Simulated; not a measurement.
# Metal on semiconductor: SiC/AlN/TiC

Aim: where the metal's Fermi level sits in the semiconductor's gap in SiC/AlN/TiC, and what the stack passes. The semiconductor is SiC zinc blende(111), undoped, with its far face capped by hydrogen, and the metal is TiC rock salt(111), with AlN wurtzite(0001) between them (whole bilayers). After relaxation the nearest pair at the metal is C–Al at 1.98 Å, along the normal. The common net has a side of 3.13 Å, which strains the semiconductor by +1.1 %, the layer between by +0.0 % and the metal by +2.2 %, against typed lattice constants near PBE's. The first steps treat the bulk crystals alone.

Method: PBE DFT, plane waves, PAW files, in the first sound run; inputs show where later runs differ.

### 1. The structure

It takes space group R3m (No. 160, trigonal). Conventional cell: a = 3.130 Å, b = 3.130 Å, c = 7.530 Å, α = 90.00°, β = 90.00°, γ = 120.00°. Nearest to Si lie 4 C at 1.88 to 1.91 Å. C has 4 Si at 1.88 to 1.91 Å nearest. Farther neighbours are not listed.

### 2. The strained electrode, electrode SiC zinc blende(111)

The electrode is held to the junction's net and relaxed along the normal; its spacing is used for the ideal lead layers.

input.yaml

```yaml
crystal:
  lattice:
    - [3.13, 0.0, 0.0]
    - [-1.565, 2.7106595138, 0.0]
    - [0.0, 0.0, 7.5300182867]
  atoms:
    - { symbol: Si, position: [0.0, 0.0, 0.0] }
    - { symbol: C, position: [0.0, 0.0, 0.25] }
    - { symbol: Si, position: [0.3333333333, 0.6666666667, 0.3333333333] }
    - { symbol: C, position: [0.3333333333, 0.6666666667, 0.5833333333] }
    - { symbol: Si, position: [0.6666666667, 0.3333333333, 0.6666666667] }
    - { symbol: C, position: [0.6666666667, 0.3333333333, 0.9166666667] }
kpoints:
  mp_grid: { grid: [12, 12, 4] }
scf:
  occupations: { method: fermi_dirac, width: 0.1 }
  max_iter: 150
hamiltonian:
  xc: pbe
relax:
  f_tol: 0.01
  max_steps: 40
  cell: { fix: [a, b, angles] }
```

The run is started by

```bash
$ dft run input.yaml --threads 4 --pin off --max-ram 16384MiB --backend cpu --events-out ev --progress --plain --runs-dir out
```

Numbers of over 12 decimals in the logs are rounded to 6 here.

Log:

```text
Engine: dft, aarch64-unknown-linux-gnu
Pseudopotentials: kind: paw
Pseudopotential: Si, paw, valence charge 4, recommended cutoff 420 eV (normal), Si.paw
Pseudopotential: C, paw, valence charge 4, recommended cutoff 420 eV (normal), C.paw
Functional definition: PBE
  parameter kappa = 0.804
  parameter beta = 0.066725
  exchange = pbe_x(kappa = kappa, mu = beta*pi^2/3)
  correlation = pbe_c(beta = beta)
Crystal: 6 atoms, lattice volume = 63.887 Å³
Basis set: ecut = 420 eV, 1249 PW (Γ), exchange–correlation on 48×48×108 points (8 copies of the dense FFT grid, shifted against one another)
Bands: 18, of which v1, the nominal top of the filled ones, is band 12 counted from 1 (11 counted from 0)
Symmetry: 18 space group operations
Space group: R3m (ITA 160), of the structure as read, at distance tolerance 4.0e-5 Å
k-points: 69 of 576 (time reversal used)
Non-local potential: Si, projectors of the file, l = 0: 2, l = 1: 2, l = 2: 2
Non-local potential: C, projectors of the file, l = 0: 2, l = 1: 2, l = 2: 1
PAW form: soft (Blöchl's): semilocal exchange-correlation on the pseudo side does not see the compensation charge
PAW one-centre angular grid: Si, 110 points (default); XC on 64 Gauss nodes
PAW one-centre angular grid: C, 110 points (default); XC on 64 Gauss nodes
Initial density: superposition of atomic densities (neutral atoms: chi_scale 0, normalization atom), corrected by the library's trained network
Initial wavefunctions: pseudopotential atomic-orbital guess
Functional: x = pbe(κ = 0.804, μ = 0.219515), c = pbe(β = 0.066725)
SCF iter   1: F=—  HF=-2661.450755 eV  |F-HF|=—  |Δ(HF+E_count)|=         —  Δρ=2.50e-3  dr2=4.37e-3  ethr=1.77e-3  ⟨swp⟩=5.8  Hψ=7135  notcnv=0
preconditioner: auto → none  [insulator: Δε(μ)=1.293 eV  Ē_g=11.748 eV  σ=0.100 eV  W_gap=1.00  n_scr=4 (ndim 8)  ℏωp=22.8 eV  f_vac=0.000  D(μ)=0.00/eV (n_scr^D=0)  ε∞_Penn≈4.8]
SCF iter   2: F=—  HF=-2661.450640 eV  |F-HF|=—  |Δ(HF+E_count)|=   1.14e-4  Δρ=5.61e-4  dr2=6.53e-5  ethr=1.82e-5  ⟨swp⟩=2.3  Hψ=2602  notcnv=0
SCF iter   3: F=—  HF=-2661.450788 eV  |F-HF|=—  |Δ(HF+E_count)|=   1.48e-4  Δρ=2.61e-4  dr2=1.34e-5  ethr=2.72e-7  ⟨swp⟩=2.7  Hψ=1977  notcnv=0
iter 4 did not close the SCF: its close was put off for the readings that it lacked (scf_convergence_deferred on its scf_iter line)
SCF iter   4: F=-2661.450835 eV  HF=-2661.450835 eV  |F-HF|=2.03e-7  |Δ(HF+E_count)|=   4.70e-5  Δρ=1.40e-5  dr2=5.47e-8  ethr=5.56e-8  ⟨swp⟩=2.0  Hψ=1942  notcnv=0
iter 5 did not close the SCF: its close was put off for the readings that it lacked (scf_convergence_deferred on its scf_iter line)
SCF iter   5: F=-2661.450835 eV  HF=-2661.450835 eV  |F-HF|=9.85e-10  |Δ(HF+E_count)|=   2.30e-7  Δρ=1.55e-6  dr2=1.00e-9  ethr=2.28e-10  ⟨swp⟩=2.0  Hψ=1982  notcnv=0
SCF iter   6: F=-2661.450835 eV  HF=-2661.450835 eV  |F-HF|=2.73e-11  |Δ(HF+E_count)|=   1.17e-9  Δρ=2.57e-7  dr2=2.71e-11  ethr=4.17e-12  ⟨swp⟩=1.3  Hψ=3489  notcnv=0
SCF 1 converged in 6 iterations: F = -2661.450835 eV  dr2 = 2.71e-11
  greatest PAW one-centre occupation: 0.642 electrons in one spin orbital (limit 2), on the C atom at site 5 (counted from 0), in its partial waves of l = 0
relax step   1: F+E_penalty+E_count = -2661.45083528 eV  Δ(F+E_penalty+E_count) = +0.000e0 eV  max|allowed force component| = 1.587e-1 eV/Å  Δτ_max = 0.0000 Å  P = -2.769 GPa  Ω = 63.887 Å³  fix = [a, b, alpha, beta, gamma]  reactions: a -5.850, b -5.850 GPa  (6 SCF iters, dr2 threshold 1.00e-7 eV, accepted)
Crystal: 6 atoms, lattice volume = 64.121 Å³
Initial density: handed on by an earlier stage of this run
Initial wavefunctions: those handed on with the density
iter 1 solved again at ethr=3.22e-6 eV; its pass at ethr=3.10e-3 eV (dr2=7.73e-4 eV) is discarded
SCF iter   1: F=—  HF=-2661.453938 eV  |F-HF|=—  |Δ(HF+E_count)|=         —  Δρ=1.08e-3  dr2=8.32e-4  ethr=3.22e-6  ⟨swp⟩=2.8  Hψ=6960  notcnv=0
preconditioner: auto → none  [insulator: Δε(μ)=1.323 eV  Ē_g=11.728 eV  σ=0.100 eV  W_gap=1.00  n_scr=4 (ndim 8)  ℏωp=22.7 eV  f_vac=0.000  D(μ)=0.00/eV (n_scr^D=0)  ε∞_Penn≈4.8]
SCF iter   2: F=—  HF=-2661.453670 eV  |F-HF|=—  |Δ(HF+E_count)|=   2.68e-4  Δρ=2.67e-4  dr2=3.50e-5  ethr=3.22e-6  ⟨swp⟩=2.0  Hψ=1883  notcnv=0
SCF iter   3: F=—  HF=-2661.453676 eV  |F-HF|=—  |Δ(HF+E_count)|=   5.69e-6  Δρ=7.30e-5  dr2=1.75e-6  ethr=1.46e-7  ⟨swp⟩=2.7  Hψ=2095  notcnv=0
iter 4 did not close the SCF: its close was put off for the readings that it lacked (scf_convergence_deferred on its scf_iter line)
SCF iter   4: F=-2661.453676 eV  HF=-2661.453676 eV  |F-HF|=3.54e-8  |Δ(HF+E_count)|=   1.54e-7  Δρ=1.32e-5  dr2=4.44e-8  ethr=7.30e-9  ⟨swp⟩=2.1  Hψ=2072  notcnv=0
iter 5 did not close the SCF: its close was put off for the readings that it lacked (scf_convergence_deferred on its scf_iter line)
SCF iter   5: F=-2661.453676 eV  HF=-2661.453676 eV  |F-HF|=9.45e-10  |Δ(HF+E_count)|=   3.92e-8  Δρ=1.58e-6  dr2=8.44e-10  ethr=1.85e-10  ⟨swp⟩=2.9  Hψ=2214  notcnv=0
SCF iter   6: F=-2661.453676 eV  HF=-2661.453676 eV  |F-HF|=2.50e-11  |Δ(HF+E_count)|=   1.09e-9  Δρ=2.50e-7  dr2=1.80e-11  ethr=3.52e-12  ⟨swp⟩=1.0  Hψ=3512  notcnv=0
SCF 2 converged in 6 iterations: F = -2661.453676 eV  dr2 = 1.80e-11
  greatest PAW one-centre occupation: 0.641 electrons in one spin orbital (limit 2), on the C atom at site 5 (counted from 0), in its partial waves of l = 0
relax step   2: F+E_penalty+E_count = -2661.45367610 eV  Δ(F+E_penalty+E_count) = -2.841e-3 eV  max|allowed force component| = 1.291e-1 eV/Å  Δτ_max = 0.0002 Å  P = -3.541 GPa  Ω = 64.121 Å³  energy of the carried Pulay correction = -4.080e-4 eV  fix = [a, b, alpha, beta, gamma]  reactions: a -5.978, b -5.978 GPa  (6 SCF iters, dr2 threshold 6.00e-7 eV, accepted)
Crystal: 6 atoms, lattice volume = 64.234 Å³
iter 1 solved again at ethr=1.51e-6 eV; its pass at ethr=3.10e-3 eV (dr2=3.63e-4 eV) is discarded
SCF iter   1: F=—  HF=-2661.455044 eV  |F-HF|=—  |Δ(HF+E_count)|=         —  Δρ=8.08e-4  dr2=4.12e-4  ethr=1.51e-6  ⟨swp⟩=2.8  Hψ=6836  notcnv=0
preconditioner: auto → none  [insulator: Δε(μ)=1.317 eV  Ē_g=11.717 eV  σ=0.100 eV  W_gap=1.00  n_scr=4 (ndim 8)  ℏωp=22.7 eV  f_vac=0.000  D(μ)=0.00/eV (n_scr^D=0)  ε∞_Penn≈4.8]
SCF iter   2: F=—  HF=-2661.454916 eV  |F-HF|=—  |Δ(HF+E_count)|=   1.28e-4  Δρ=2.24e-4  dr2=2.25e-5  ethr=1.51e-6  ⟨swp⟩=2.4  Hψ=1946  notcnv=0
SCF iter   3: F=—  HF=-2661.454908 eV  |F-HF|=—  |Δ(HF+E_count)|=   7.34e-6  Δρ=5.01e-5  dr2=7.55e-7  ethr=9.39e-8  ⟨swp⟩=2.6  Hψ=2031  notcnv=0
iter 4 did not close the SCF: its close was put off for the readings that it lacked (scf_convergence_deferred on its scf_iter line)
SCF iter   4: F=-2661.454908 eV  HF=-2661.454908 eV  |F-HF|=4.44e-9  |Δ(HF+E_count)|=   1.24e-8  Δρ=1.01e-5  dr2=3.06e-8  ethr=3.15e-9  ⟨swp⟩=2.1  Hψ=2056  notcnv=0
iter 5 did not close the SCF: its close was put off for the readings that it lacked (scf_convergence_deferred on its scf_iter line)
SCF iter   5: F=-2661.454908 eV  HF=-2661.454908 eV  |F-HF|=3.05e-10  |Δ(HF+E_count)|=   8.14e-9  Δρ=9.72e-7  dr2=3.15e-10  ethr=1.28e-10  ⟨swp⟩=2.2  Hψ=2076  notcnv=0
SCF iter   6: F=-2661.454908 eV  HF=-2661.454908 eV  |F-HF|=1.00e-11  |Δ(HF+E_count)|=  3.51e-10  Δρ=1.73e-7  dr2=7.75e-12  ethr=1.31e-12  ⟨swp⟩=1.0  Hψ=3510  notcnv=0
SCF 3 converged in 6 iterations: F = -2661.454908 eV  dr2 = 7.75e-12
relax step   3: F+E_penalty+E_count = -2661.45490844 eV  Δ(F+E_penalty+E_count) = -1.232e-3 eV  max|allowed force component| = 4.503e-2 eV/Å  Δτ_max = 0.0018 Å  P = -3.928 GPa  Ω = 64.234 Å³  energy of the carried Pulay correction = -6.056e-4 eV  fix = [a, b, alpha, beta, gamma]  reactions: a -5.934, b -5.934 GPa  (6 SCF iters, dr2 threshold 6.00e-7 eV, accepted)
[...]
relax step   4: F+E_penalty+E_count = -2661.45508224 eV  Δ(F+E_penalty+E_count) = -1.738e-4 eV  max|allowed force component| = 3.454e-3 eV/Å  Δτ_max = 0.0011 Å  P = -3.924 GPa  Ω = 64.230 Å³  energy of the carried Pulay correction = -5.979e-4 eV  fix = [a, b, alpha, beta, gamma]  reactions: a -5.868, b -5.868 GPa  (6 SCF iters, dr2 threshold 1.27e-7 eV, accepted)
Initial wavefunctions: pseudopotential atomic-orbital guess (no wavefunctions were taken with the density)
iter 1 solved again at ethr=7.88e-8 eV; its pass at ethr=3.10e-3 eV (dr2=1.89e-5 eV) is discarded
SCF iter   1: F=—  HF=-2661.455671 eV  |F-HF|=—  |Δ(HF+E_count)|=         —  Δρ=2.97e-5  dr2=8.41e-8  ethr=7.88e-8  ⟨swp⟩=3.0  Hψ=10496  notcnv=0
preconditioner: auto → none  [insulator: Δε(μ)=1.313 eV  Ē_g=11.720 eV  σ=0.100 eV  W_gap=1.00  n_scr=4 (ndim 8)  ℏωp=22.7 eV  f_vac=0.000  D(μ)=0.00/eV (n_scr^D=0)  ε∞_Penn≈4.8]
SCF iter   2: F=—  HF=-2661.455699 eV  |F-HF|=—  |Δ(HF+E_count)|=   2.79e-5  Δρ=1.45e-5  dr2=1.65e-8  ethr=3.51e-10  ⟨swp⟩=2.0  Hψ=2068  notcnv=0
SCF iter   3: F=—  HF=-2661.455699 eV  |F-HF|=—  |Δ(HF+E_count)|=   6.82e-8  Δρ=3.84e-6  dr2=1.16e-9  ethr=6.89e-11  ⟨swp⟩=2.6  Hψ=2028  notcnv=0
iter 4 did not close the SCF: its close was put off for the readings that it lacked (scf_convergence_deferred on its scf_iter line)
SCF iter   4: F=-2661.455699 eV  HF=-2661.455699 eV  |F-HF|=2.27e-12  |Δ(HF+E_count)|=   5.40e-9  Δρ=3.51e-7  dr2=4.05e-11  ethr=4.83e-12  ⟨swp⟩=2.0  Hψ=2053  notcnv=0
iter 5 did not close the SCF: its close was put off for the readings that it lacked (scf_convergence_deferred on its scf_iter line)
SCF iter   5: F=-2661.455699 eV  HF=-2661.455699 eV  |F-HF|=4.55e-13  |Δ(HF+E_count)|=  6.37e-12  Δρ=9.16e-8  dr2=2.02e-12  ethr=1.00e-12  ⟨swp⟩=1.0  Hψ=1242  notcnv=0
iter 6 did not close the SCF: its close was put off for the readings that it lacked (scf_convergence_deferred on its scf_iter line)
SCF iter   6: F=-2661.455699 eV  HF=-2661.455699 eV  |F-HF|=0.00e0  |Δ(HF+E_count)|=  1.36e-12  Δρ=2.14e-8  dr2=1.05e-13  ethr=1.00e-12  ⟨swp⟩=1.0  Hψ=1242  notcnv=0
iter 7 did not close the SCF: its close was put off for the readings that it lacked (scf_convergence_deferred on its scf_iter line)
SCF iter   7: F=-2661.455699 eV  HF=-2661.455699 eV  |F-HF|=0.00e0  |Δ(HF+E_count)|=  4.55e-13  Δρ=3.15e-9  dr2=2.60e-15  ethr=1.00e-12  ⟨swp⟩=1.0  Hψ=1242  notcnv=0
SCF iter   8: F=-2661.455699 eV  HF=-2661.455699 eV  |F-HF|=4.55e-13  |Δ(HF+E_count)|=    0.00e0  Δρ=1.13e-9  dr2=2.81e-16  ethr=1.00e-12  ⟨swp⟩=1.0  Hψ=2760  notcnv=0
SCF 5 converged in 8 iterations: F = -2661.455699 eV  dr2 = 2.81e-16
relax step   5: F+E_penalty+E_count = -2661.45569892 eV  Δ(F+E_penalty+E_count) = -6.167e-4 eV  max|allowed force component| = 3.473e-3 eV/Å  Δτ_max = 0.0000 Å  P = -3.908 GPa  Ω = 64.230 Å³  fix = [a, b, alpha, beta, gamma]  reactions: a -5.860, b -5.860 GPa  stress off target by 3.70e-3 GPa on what of the cell is left free  SCF on the basis re-selected at this cell (its energy is not comparable with the rows above)  (8 SCF iters)
basis re-selected at this cell: Δ(F+E_penalty+E_count) = -6.167e-4 eV, ΔP = +0.016 GPa vs the last step (what re-selecting the basis moved, of the pressure what is left beyond the Pulay correction that the steps carried, after the strain that the cell walked since its last selection, with what the two solves' SCF thresholds leave and, on support functions, any second-order correction that the steps lacked; it is no m [...]
SCF converged after 8 iterations
Free energy (F): -2661.455699 eV
Harris-Foulkes:  -2661.455699 eV  (|F-HF|=4.55e-13)
Internal energy: -2661.455645 eV  (E = F + TS)
E sigma→0 (E₀):  -2661.455672 eV
Entropy (-TS):   -0.000054 eV (-0.009 meV/atom)
Fermi energy:    9.845764 eV
--- Per-component energies (eV) ---
  E_band       = 78.020619
  E_kinetic    = 401.698996
  E_local      = -319.479565  (includes V_loc(G=0)·N_el)
  E_nonlocal   = 154.313403
  E_hartree    = 97.189972
  E_xc         = -314.696656
  E_vxc        = -325.747184  (∫ρ·V_xc dr)
  E_paw        = -1835.796620  (= ΣΔE_a)
  E_vpaw       = -27.145012  (= ΣTr[D̂ρ^β])
  E_aug_tail   = 0.000037  (compensation charges beyond the density's cutoff)
  E_ewald      = -844.685212
  E_smearing   = -0.000054  (= −TS)
  E_closure    = 0.000000  (closes the sum)
  Σ components = -2661.455699   (vs F -2661.455699, Δ=0.00e0)
--- Forces (eV/Å), atoms counted from 1 ---
  atom   1  Si     0.00000000     0.00000000    -0.00347252
  atom   2  C     -0.00000000    -0.00000000     0.00347251
  atom   3  Si     0.00000000     0.00000000    -0.00347252
  atom   4  C     -0.00000000    -0.00000000     0.00347251
  atom   5  Si     0.00000000     0.00000000    -0.00347252
  atom   6  C      0.00000000    -0.00000000     0.00347251
  max |Σ_I F_I| component: 4.43e-8 eV/Å
--- Stress (GPa, compression-positive) ---
       -5.860008      -0.000000       0.000000
        0.000000      -5.860008       0.000000
        0.000000       0.000000      -0.003698
  P = ⅓ Tr σ = -3.9079 GPa (-39.079 kbar)
--- Relaxed structure (4 steps of the walk, 4 accepted, 1 SCFs on fresh bases) ---
  F+E_penalty+E_count = -2661.45569892 eV   max|allowed force component| = 3.473e-3 eV/Å   (the final SCF, on the basis selected at the relaxed cell)
  cell:  # Å, volume = 64.2298 Å³
    - [3.130000, 0, 0]
    - [-1.565000, 2.710660, 0]
    - [0, 0, 7.570370]
  atoms:
    - { symbol: Si, position: [0, 0, -0.000359362] }
    - { symbol: C, position: [0, 0, 0.250359] }
    - { symbol: Si, position: [0.333333, 0.666667, 0.332974] }
    - { symbol: C, position: [0.333333, 0.666667, 0.583693] }
    - { symbol: Si, position: [0.666667, 0.333333, 0.666307] }
    - { symbol: C, position: [0.666667, 0.333333, 0.917026] }
```

Elapsed: 7.6 s, on 4 threads of Arm Neoverse V2, shared host; peak memory 0.42 GiB; 29 s of CPU time.

The steps of the relaxation:

```tsv
step	energy less that of the first step (eV)	largest force component (eV/Å)	pressure (GPa)	volume (Å³)
1	0.0000	0.1587	-2.77	63.89
2	-0.0028	0.1291	-3.54	64.12
3	-0.0041	0.0450	-3.93	64.23
4	-0.0042	0.0035	-3.92	64.23
5*	-0.0049	0.0035	-3.91	64.23
```

Relaxation steps marked * repeat the geometry before them on a plane-wave basis chosen anew for their cell, so energy and pressure can jump there.

The run keeps the 18 symmetry operations that it works with, so distortions that break them were not tested.

```tsv
conventional cell, symmetrised	before	after	change
a (Å)	3.130	3.130	-0.0 %
b (Å)	3.130	3.130	-0.0 %
c (Å)	7.530	7.570	+0.5 %
volume (Å³/atom)	10.65	10.70	+0.5 %
```

The relaxed structure:

```xyz
6
Lattice="3.1300 0.0000 0.0000 -1.5650 2.7107 0.0000 0.0000 0.0000 7.5704" Properties=species:S:1:pos:R:3 pbc="T T T"
Si    0.0000    0.0000   -0.0027
C     0.0000    0.0000    1.8953
Si    0.0000    1.8071    2.5207
C     0.0000    1.8071    4.4188
Si    1.5650    0.9036    5.0442
C     1.5650    0.9036    6.9422
```

Numbers from this step:

```
free energy  : -2661.4557 eV
Fermi energy : 9.846 eV
pressure     : -3.908 GPa
```

The relaxation ends with a largest force component of 0.0035 eV/Å.

(Continued in part 2 of 5.)

[Logs are printed without paths, hosts, clocks, repeated set-up lines and the standing remarks that a program may print on its own settings, such as how far it seeks lower states.]

[Hosts, paths, dates, database ids (printed as entryN), source tags and the programs' standing remarks are cut or masked in the printed files.]
